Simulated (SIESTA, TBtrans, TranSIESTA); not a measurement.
# Green-function transport: BN in line between two Ru chains (relaxed at zero bias, lead layers held), part 3 of 6

Wanted: T(E) and the current-voltage curve of BN in line between two Ru chains (relaxed at zero bias, lead layers held). The current runs along the third cell vector; the first and last atoms are layers of the leads.

SIESTA 5.4.2, TranSIESTA 5.4.2 and TBtrans 5.4.2; PBE, numerical atomic orbitals (DZP), PseudoDojo norm-conserving files converted to PSML; Green functions with half-infinite leads (the session's first sound run).

So far, transmission at the Fermi level: step 5 (T(E) at 0 V, case first run) 0.906. Also open channels of the lead: step 5 6.00.

## (6) Self-consistent junction under bias, case first run, bias 0.3 V

This step: PBE, numerical atomic orbitals (DZP), PseudoDojo norm-conserving files converted to PSML; open system by non-equilibrium Green functions (TranSIESTA 5.4.2).

The lower lead's level is set to +0.15 eV and the upper one's to -0.15 eV. The run starts from the density of the voltage before, since a large jump in bias often fails to converge.

Input file DEV.fdf:

```
SystemLabel DEV
NumberOfAtoms 14
NumberOfSpecies 3
%block ChemicalSpeciesLabel
  1 44 Ru
  2 5 B
  3 7 N
%endblock ChemicalSpeciesLabel
LatticeConstant 1.0 Ang
%block LatticeVectors
  9.000000 0.000000 0.000000
  0.000000 9.000000 0.000000
  0.000000 0.000000 29.625000
%endblock LatticeVectors
AtomicCoordinatesFormat Ang
%block AtomicCoordinatesAndAtomicSpecies
  4.500000 4.500000 1.125000 1
  4.500000 4.500000 3.375000 1
  4.500000 4.500000 5.625000 1
  4.500000 4.500000 7.875000 1
  4.500000 4.500000 10.054979 1
  4.500000 4.500000 12.205525 1
  4.500000 4.500000 14.241594 2
  4.500000 4.500000 15.556855 3
  4.500000 4.500000 17.407377 1
  4.500000 4.500000 19.525904 1
  4.500000 4.500000 21.750000 1
  4.500000 4.500000 24.000000 1
  4.500000 4.500000 26.250000 1
  4.500000 4.500000 28.500000 1
%endblock AtomicCoordinatesAndAtomicSpecies
XC.Functional GGA
XC.Authors PBE
PAO.BasisSize DZP
PAO.EnergyShift 0.01 Ry
PAO.SplitNorm 0.15
Mesh.Cutoff 300 Ry
ElectronicTemperature 300 K
Spin non-polarized
MaxSCFIterations 120
SCF.MustConverge true
SCF.DM.Tolerance 0.002
SCF.H.Tolerance 0.03 eV
TS.SCF.DM.Tolerance 0.0001
TS.SCF.H.Tolerance 3.675e-04 Ry
SCF.Mixer.Method Pulay
SCF.Mixer.Weight 0.1
SCF.Mixer.History 4
WriteMullikenPop 1
%block kgrid.MonkhorstPack
  1 0 0 0.0
  0 1 0 0.0
  0 0 6 0.0
%endblock kgrid.MonkhorstPack
%block TS.Elecs
  Left
  Right
%endblock TS.Elecs
%block TS.Elec.Left
  HS ELEC.TSHS
  DM-init bulk
  chemical-potential Left
  semi-inf-direction -A3
  electrode-position 1
  bulk true
  Eta 0.0001 eV
  Out-of-core true
  tbt.Out-of-core false
%endblock TS.Elec.Left
%block TS.Elec.Right
  HS ELEC.TSHS
  DM-init bulk
  chemical-potential Right
  semi-inf-direction +A3
  electrode-position end -1
  bulk true
  Eta 0.0001 eV
  Out-of-core true
  tbt.Out-of-core false
%endblock TS.Elec.Right
%block TS.ChemPots
  Left
  Right
%endblock TS.ChemPots
%block TS.ChemPot.Left
  mu V/2
  contour.eq
    begin
      C-Left
      T-Left
    end
%endblock TS.ChemPot.Left
%block TS.Contour.C-Left
  part circle
  from -100.0 eV + V/2 to -10 kT + V/2
  points 40
  method g-legendre
%endblock TS.Contour.C-Left
%block TS.Contour.T-Left
  part tail
  from prev to inf
  points 10
  method g-fermi
%endblock TS.Contour.T-Left
%block TS.ChemPot.Right
  mu -V/2
  contour.eq
    begin
      C-Right
      T-Right
    end
%endblock TS.ChemPot.Right
%block TS.Contour.C-Right
  part circle
  from -100.0 eV - V/2 to -10 kT - V/2
  points 40
  method g-legendre
%endblock TS.Contour.C-Right
%block TS.Contour.T-Right
  part tail
  from prev to inf
  points 10
  method g-fermi
%endblock TS.Contour.T-Right
TS.Elecs.Neglect.Principal true
TS.Contours.Eq.Pole 2.5 eV
%block TS.Contours.nEq
  neq
%endblock TS.Contours.nEq
%block TS.Contour.nEq.neq
  part line
  from -|V|/2 - 5 kT to |V|/2 + 5 kT
  delta 0.02 eV
  method mid-rule
%endblock TS.Contour.nEq.neq
SaveElectrostaticPotential true
DM.UseSaveDM true
SolutionMethod transiesta
TS.Voltage 0.3 eV
TS.SCF.dQ.Converge false
TS.Contours.nEq.Eta 0.005 eV
```

Command:

```sh
$ OMP_NUM_THREADS=1 mpirun -n 4 siesta DEV.fdf > main.scf0.3.out
```

The program printed:

```text
[set-up: chosen lines alone; mixer, timer, moment and ruler lines and repeats of a warning are left out throughout]
                           *  WELCOME TO SIESTA  *
reinit: Reading from file DEV.fdf
reinit: System Label: DEV
Semicore shell(s) with  8 electrons included in the valence for Ru
# WARNING: This information might be incomplete!
siesta: System type = chain
initatomlists: Number of atoms, orbitals, and projectors:     14   254   232
redata: Spin configuration                          = none
redata: Mesh Cutoff                                 =   300.0000 Ry
redata: Max. number of SCF Iter                     =      120
Total number of electrons:   200.000000
siesta: k-grid: Number of k-points = 4
ts: Voltage                                         =    0.3000 Volts
ts: Electronic temperature                          =  300.000000 K
ts: Solution method                                 =    BTD
ts:           >> Electrodes <<
ts: >> Left
ts:   Semi-infinite direction for electrode         = negative wrt. E3
ts:   Chemical shift                                =    0.150000 eV
ts:   Electronic temperature                        =  300.000000 K
ts:   Bulk H, S in electrode region                 =    T
ts: >> Right
ts:   Semi-infinite direction for electrode         = positive wrt. E3
ts:   Chemical shift                                =   -0.150000 eV
ts:   Electronic temperature                        =  300.000000 K
ts:   Bulk H, S in electrode region                 =    T
ts:            >> Residual contour <<
ts:    Number of poles                              =   16
ts:    Number of poles                              =   16
ts:          >> Equilibrium contour <<
ts:         >> non-Equilibrium contour <<
 Left principal cell is perfect!
 Right principal cell is perfect!
Attempting to read DM, EDM from TSDE file... Succeeded...
                     *  WELCOME TO TRANSIESTA  *
InitMesh: MESH = 96 x 96 x 320 = 2949120
InitMesh: Mesh cutoff (required, used) =   300.000   314.456 Ry
[...]
transiesta: Charge distribution, target =    200.00000
Total charge                  [Q]  :    200.01484
Device                        [D]  :     71.29851
Left                          [E1] :    63.09309
Left                 / device [C1] :     0.79374
Right                         [E2] :    63.09309
Right                / device [C2] :     0.82951
Other                         [O]  :      0.90691
Excess charge                [dQ]  :  1.48369E-02
ts-q:         D        E1        C1        E2        C2         dQ
ts-q:    71.348    63.093     0.836    63.093     0.770  0.472E-01
[...]
iscf     Eharris(eV)        E_KS(eV)     FreeEng(eV)     dDmax    Ef(eV) dHmax(eV)
ts-scf:    1   -42080.811152   -42110.563736   -42110.563736  0.292436 -4.429842 14.714380
ts-q:    68.471    63.093    -0.471    63.093     0.973 -0.393E+01
ts-scf:    2   -40720.793553   -41703.878136   -41703.878136  1.745077 -4.429842 96.795383
ts-q:    75.262    63.093     0.866    63.093     0.928  0.415E+01
ts-scf:    3   -42043.808528   -42106.440032   -42106.440032  1.722157 -4.429842 42.604589
ts-q:    71.524    63.093     0.817    63.093     0.833  0.267E+00
ts-scf:    4   -42083.573228   -42111.738741   -42111.738741  0.607922 -4.429842 16.870971
ts-q:    71.690    63.093     0.822    63.093     0.830  0.435E+00
ts-scf:    5   -42130.597774   -42123.804971   -42123.804971  0.283344 -4.429842 11.891096
ts-q:    70.416    63.093     0.794    63.093     0.793 -0.904E+00
ts-scf:    6   -42023.357720   -42098.285392   -42098.285392  0.721761 -4.429842 29.225823
ts-q:    71.130    63.093     0.806    63.093     0.827 -0.145E+00
ts-scf:    7   -42127.058408   -42124.423752   -42124.423752  0.580780 -4.429842  3.608481
ts-q:    71.355    63.093     0.805    63.093     0.830  0.823E-01
ts-scf:    8   -42127.269727   -42126.010105   -42126.010105  0.055739 -4.429842  1.146963
ts-q:    71.301    63.093     0.803    63.093     0.829  0.267E-01
ts-scf:    9   -42125.291735   -42125.654690   -42125.654690  0.010710 -4.429842  1.024704
ts-q:    71.050    63.093     0.790    63.093     0.828 -0.238E+00
ts-scf:   10   -42120.860652   -42123.927331   -42123.927331  0.120847 -4.429842  6.214304
ts-q:    71.207    63.093     0.800    63.093     0.824 -0.764E-01
ts-scf:   11   -42124.933973   -42125.037970   -42125.037970  0.123794 -4.429842  2.475692
ts-q:    71.562    63.093     0.800    63.093     0.830  0.285E+00
[... further lines left out ...]
ts-q:    71.298    63.093     0.797    63.093     0.825  0.133E-01
ts-scf:   25   -42125.483259   -42125.484458   -42125.484458  0.000752 -4.429842  0.025406
ts-q:    71.301    63.093     0.797    63.093     0.825  0.159E-01
ts-scf:   26   -42125.504063   -42125.494265   -42125.494265  0.000488 -4.429842  0.016038
ts-q:    71.300    63.093     0.797    63.093     0.825  0.150E-01
ts-scf:   27   -42125.491800   -42125.493032   -42125.493032  0.000254 -4.429842  0.006099
ts-q:    71.300    63.093     0.797    63.093     0.825  0.150E-01
ts-scf:   28   -42125.495059   -42125.494062   -42125.494062  0.000079 -4.429842  0.007051
ts-q:    71.299    63.093     0.797    63.093     0.825  0.148E-01
ts-scf:   29   -42125.493844   -42125.493934   -42125.493934  0.000130 -4.429842  0.006249
ts-q:    71.300    63.093     0.797    63.093     0.825  0.155E-01
ts-scf:   30   -42125.505873   -42125.499905   -42125.499905  0.000129 -4.429842  0.009808
ts-q:    71.299    63.093     0.797    63.093     0.825  0.146E-01
ts-scf:   31   -42125.497138   -42125.498525   -42125.498525  0.000239 -4.429842  0.009128
ts-q:    71.300    63.093     0.797    63.093     0.825  0.151E-01
ts-scf:   32   -42125.495835   -42125.497188   -42125.497188  0.000220 -4.429842  0.004138
ts-q:    71.300    63.093     0.797    63.093     0.825  0.151E-01
ts-scf:   33   -42125.506706   -42125.501954   -42125.501954  0.000160 -4.429842  0.005313
ts-q:    71.300    63.093     0.797    63.093     0.825  0.151E-01
ts-scf:   34   -42125.500579   -42125.501253   -42125.501253  0.000185 -4.429842  0.005601
ts-q:    71.299    63.093     0.797    63.093     0.825  0.147E-01
ts-scf:   35   -42125.498515   -42125.499893   -42125.499893  0.000084 -4.429842  0.005842
ts-q:    71.300    63.093     0.797    63.093     0.825  0.152E-01
ts-scf:   36   -42125.506168   -42125.503030   -42125.503030  0.000064 -4.429842  0.004041
SCF Convergence by DM+H criterion
max |DM_out - DM_in|         :     0.0000640696
max |H_out - H_in|      (eV) :     0.0040410300
     Q(TS) - Q(dev)          :     0.0151983797
SCF cycle converged after 36 iterations
[...]
siesta: E_KS(eV) =           -33297.2567
[...]
Max    5.664368    constrained
[...]
Max    5.664368    constrained
[...]
transiesta: Charge distribution, target =    200.00000
Total charge                  [Q]  :    200.01520
Device                        [D]  :     71.29973
Left                          [E1] :    63.09309
Left                 / device [C1] :     0.79691
Right                         [E2] :    63.09309
Right                / device [C2] :     0.82547
Other                         [O]  :      0.90691
Excess charge                [dQ]  :  1.51984E-02
[...]
siesta: Final energy (eV):
siesta:  Band Struct. =   -5891.528636
siesta:       Kinetic =   11002.093512
siesta:       Hartree =   26468.111496
siesta:         Edftu =       0.000000
siesta:       Eso     =       0.000000
siesta:    Ext. field =       0.000000
siesta:         Exch. =   -5322.029644
siesta:         Corr. =    -338.046386
siesta:     Bulk bias =       0.000000
siesta:   Exch.-corr. =   -5660.076031
siesta:  Ion-electron =  -65163.030337
siesta:       Ion-ion =      55.644697
siesta:       Ekinion =       0.000000
siesta: D3 dispersion =       0.000000
siesta:         Total =  -33297.256663
ts:         E-dN  =       0.294635
ts:     Band Stru =   -2046.949841
ts:       Kinetic =    3833.246904
ts:      Ion-elec =  -66822.430097
ts:         Total =  -42125.503030
siesta:         Fermi =      -4.429842
siesta: Atomic forces (eV/Ang):
siesta:      1    0.000000    0.000000   -0.149520
siesta:      2   -0.000000    0.000000   -0.022483
siesta:      3    0.000000    0.000000    0.067123
siesta:      4   -0.000000    0.000000    4.537039
siesta:      5   -0.000000    0.000000   -5.664368
siesta:      6    0.000000   -0.000000    0.044183
siesta:      7    0.000000   -0.000000   -0.140540
siesta:      8   -0.000000    0.000000    0.207179
siesta:      9   -0.000000   -0.000000    0.061171
siesta:     10    0.000000   -0.000000    2.424986
siesta:     11    0.000000    0.000000   -1.510796
siesta:     12   -0.000000    0.000000    0.199898
siesta:     13    0.000000   -0.000000   -0.002104
siesta:     14   -0.000000   -0.000000   -0.144029
siesta: ----------------------------------------
siesta:    Tot    0.000000    0.000000   -0.092261
[...]
WARNING: BASIS_ENTHALPY and BASIS_HARRIS_ENTHALPY files are deprecated. They will be removed in future releases.
[...]
Mulliken Atomic Populations:
Atom #   charge [q] valence [e]  Species
     1     0.000000   16.000000  Ru
     2     0.000018   15.999982  Ru
     3     0.000058   15.999942  Ru
     4     0.054925   15.945075  Ru
     5    -0.108241   16.108241  Ru
     6     0.004791   15.995209  Ru
     7    -0.305405    3.305405  B
     8     0.108966    4.891034  N
     9     0.280151   15.719849  Ru
    10    -0.091182   16.091182  Ru
    11     0.039130   15.960870  Ru
    12     0.001586   15.998414  Ru
    13     0.000005   15.999995  Ru
    14    -0.000000   16.000000  Ru
--------------------
 Total    -0.015198
[...]
dhscf: Vacuum level (max, mean) =    0.361360    0.109645 eV
[...]
Job completed
Job completed
```

Elapsed: 38 s, on 4 MPI ranks of Arm Neoverse V1, shared host; peak memory 1.2 GiB.

Numbers from this step:

```
excess charge of the open region : 0.0152 e
```

Electrostatic, mean over the points within 1.5 Å of the atoms' projections. Potential energy less that at 0 V, bias 0.3 V against z:

```tsv
z (Å)	potential energy less that at 0 V, bias 0.3 V (eV)
0	0.150
1	0.148
2	0.146
3	0.144
4	0.143
5	0.142
6	0.142
7	0.146
8	0.152
9	0.146
10	0.152
11	0.126
12	0.161
13	0.115
14	0.0362
15	-0.0476
16	-0.0532
17	-0.127
18	-0.143
19	-0.121
20	-0.134
21	-0.149
22	-0.150
23	-0.145
24	-0.142
25	-0.143
26	-0.144
27	-0.146
28	-0.148
29	-0.150
```

The open region is not held to a fixed charge; it ends 0.015 electron over neutrality, which is small.

## (7) Transmission and current under bias, case first run, bias 0.3 V

This step: PBE, numerical atomic orbitals (DZP), PseudoDojo norm-conserving files converted to PSML; open system by non-equilibrium Green functions (TBtrans 5.4.2).

The transmission is formed anew from the Hamiltonian under bias, and the current is its integral weighted by the difference of the leads' Fermi functions.

Input file TBT.fdf:

```
TS.Voltage 0.3 eV
%block TBT.k
  1 0 0 0.0
  0 1 0 0.0
  0 0 1 0.0
%endblock TBT.k
%block TBT.Contour.line
  from -2.0125 eV to 2.0125 eV
  delta 0.025 eV
  method mid-rule
%endblock TBT.Contour.line
TBT.T.Bulk true
TBT.DOS.Gf true
TBT.T.Eig 3
TBT.Elecs.Eta 0.0001 eV
TBT.DOS.A true
TBT.Current.Orb true
%include DEV.fdf
```

Command:

```sh
$ OMP_NUM_THREADS=1 mpirun -n 4 tbtrans TBT.fdf > main.tbt0.3.out
```

The program printed:

```text
[set-up: chosen lines alone; mixer, timer, moment and ruler lines and repeats of a warning are left out throughout]
                           *  WELCOME TO TBtrans  *
reinit: Reading from file TBT.fdf
reinit: System Label: DEV
tbt: Number of transport k-points = 1
tbt: Electronic temperature (reference)             =  300.0000 K
tbt: Voltage                                        =    0.3000 Volts
tbt:           >> Electrodes <<
tbt: >> Left
tbt:   Chemical shift                               =    0.150000 eV
tbt:   Electronic temperature                       =  300.000000 K
tbt:   Electrode self-energy imaginary Eta          =  0.1000E-03 eV
tbt: >> Right
tbt:   Chemical shift                               =   -0.150000 eV
tbt:   Electronic temperature                       =  300.000000 K
tbt:   Electrode self-energy imaginary Eta          =  0.1000E-03 eV
ts:              >> TBtrans contour <<
 Left principal cell is perfect!
 Right principal cell is perfect!
Region (6): [A]-device
  [ 5 -- 10 ]
  [ 1 -- 4 ]
  [ 5 -- 7 ]
  [ 11 -- 14 ]
  [ 7 -- 10 ]
Region (2): [TRI] device region
tbt: [memory] sum of electrode and sparse: 1.229 MB
tbt: Estimated file size of DEV.TBT.nc: 5.006 MB
[...]
Currents (ensure entire Fermi function window):
Left -> Right, V [V] / I [A]: 0.300000     V / 0.105998E-04 A
Left -> Right, V [V] / P [W]: 0.300000     V / -.157560E-05 W
```

The job ended after 2.8 s (4 MPI ranks; peak memory 0.19 GiB).

This step gave:

| Property | Result |
| --- | --- |
| transmission at the Fermi level | 0.9119 |
| current | 2.12e-5 A, both spins |

One spin; bias 0.3 V. Transmission against energy, zero at the mean Fermi level:

```tsv
energy (eV)	transmission
-2.000	0.917
-1.900	0.891
-1.800	0.867
-1.700	0.844
-1.600	0.822
-1.500	0.781
-1.400	0.768
-1.300	0.761
-1.200	0.731
-1.100	0.752
-1.000	0.771
-0.900	0.789
-0.800	0.805
-0.700	0.820
-0.600	0.835
-0.500	0.849
-0.400	0.862
-0.300	0.874
-0.200	0.887
-0.100	0.899
0.000	0.912
0.100	0.925
0.200	0.939
0.300	0.954
0.400	0.971
0.500	0.990
0.600	1.01
0.700	1.04
0.800	1.06
0.900	1.10
1.000	1.13
1.100	1.17
1.200	1.22
1.300	1.27
1.400	1.34
1.500	1.37
1.600	1.43
1.700	1.50
1.800	1.52
1.900	1.56
2.000	0.0402
```

The current is 21.2 μA for both spins, so I/V is 0.912 G0. TBtrans prints one spin, half of that. By hand: Landauer's sum over the window from -0.15 to 0.15 eV: T at five even points is 0.893, 0.902, 0.912, 0.921, 0.931, Simpson's rule gives a mean of 0.912, and I ≈ 77.48 µS × 0.912 × 0.3 V = 21.2 μA, with sharp Fermi edges.

## (8) Self-consistent junction under bias, case first run, bias 0.6 V

This step: PBE, numerical atomic orbitals (DZP), PseudoDojo norm-conserving files converted to PSML; open system by non-equilibrium Green functions (TranSIESTA 5.4.2).

The bias moves on to 0.6 V from the last converged density.

Changes to DEV.fdf since step 6:

```diff
@@ -138,3 +138,3 @@
 SolutionMethod transiesta
-TS.Voltage 0.3 eV
+TS.Voltage 0.6 eV
 TS.SCF.dQ.Converge false
```

Command:

```sh
$ OMP_NUM_THREADS=1 mpirun -n 4 siesta DEV.fdf > main.scf0.6.out
```

The program printed:

```text
[...]
initatomlists: Number of atoms, orbitals, and projectors:     14   254   232
siesta: k-grid: Number of k-points = 4
ts: Voltage                                         =    0.6000 Volts
Attempting to read DM, EDM from TSDE file... Succeeded...
InitMesh: MESH = 96 x 96 x 320 = 2949120
[...]
iscf     Eharris(eV)        E_KS(eV)     FreeEng(eV)     dDmax    Ef(eV) dHmax(eV)
[...]
ts-scf:   37   -42125.449009   -42125.445880   -42125.445880  0.000130 -4.429842  0.008161
ts-q:    71.302    63.093     0.800    63.093     0.821  0.159E-01
[...]
ts-q:    71.301    63.093     0.800    63.093     0.821  0.148E-01
ts-scf:   40   -42125.446196   -42125.446655   -42125.446655  0.000097 -4.429842  0.002565
[...]
SCF Convergence by DM+H criterion
max |DM_out - DM_in|         :     0.0000967210
max |H_out - H_in|      (eV) :     0.0025648420
     Q(TS) - Q(dev)          :     0.0148048936
SCF cycle converged after 40 iterations
Total charge                  [Q]  :    200.01480
Excess charge                [dQ]  :  1.48049E-02
siesta:         Total =  -33297.200288
siesta:         Fermi =      -4.429842
dhscf: Vacuum level (max, mean) =    0.359075    0.108720 eV
Job completed
```

Wall time 43 s (4 MPI ranks); peak memory 1.2 GiB.

Electrostatic, mean over the points within 1.5 Å of the atoms' projections. Table of potential energy less that at 0 V, bias 0.6 V by z:

z (Å), potential energy less that at 0 V, bias 0.6 V (eV) and a bar from the least value:
```
        0      0.300 #############################
        1      0.296 #############################
        2      0.292 #############################
        3      0.288 ############################
        4      0.285 ############################
        5      0.283 ############################
        6      0.285 ############################
        7      0.292 #############################
        8      0.304 #############################
        9      0.288 ############################
       10      0.301 #############################
       11      0.249 ###########################
       12      0.322 ##############################
       13      0.226 #########################
       14      0.068 ##################
       15     -0.100 ##########
       16     -0.113 #########
       17     -0.260 ##
       18     -0.294 
       19     -0.249 ###
       20     -0.274 #
       21     -0.303 
       22     -0.302 
       23     -0.292 #
       24     -0.286 #
       25     -0.286 #
       26     -0.288 #
       27     -0.292 #
       28     -0.295 
       29     -0.299
```

The open region is not held to a fixed charge; it ends 0.015 electron over neutrality, which is small.

(Continued in part 4 of 6.)

[Logs are printed without paths, hosts, clocks, repeated set-up lines and the standing remarks that a program may print on its own settings, such as how far it seeks lower states.]

[Hosts, paths, dates, database ids (printed as entryN), source tags and the programs' standing remarks are cut or masked in the printed files.]

[The hand estimate by Mott's formula is printed only where it lies within 25 % of the full integral.]
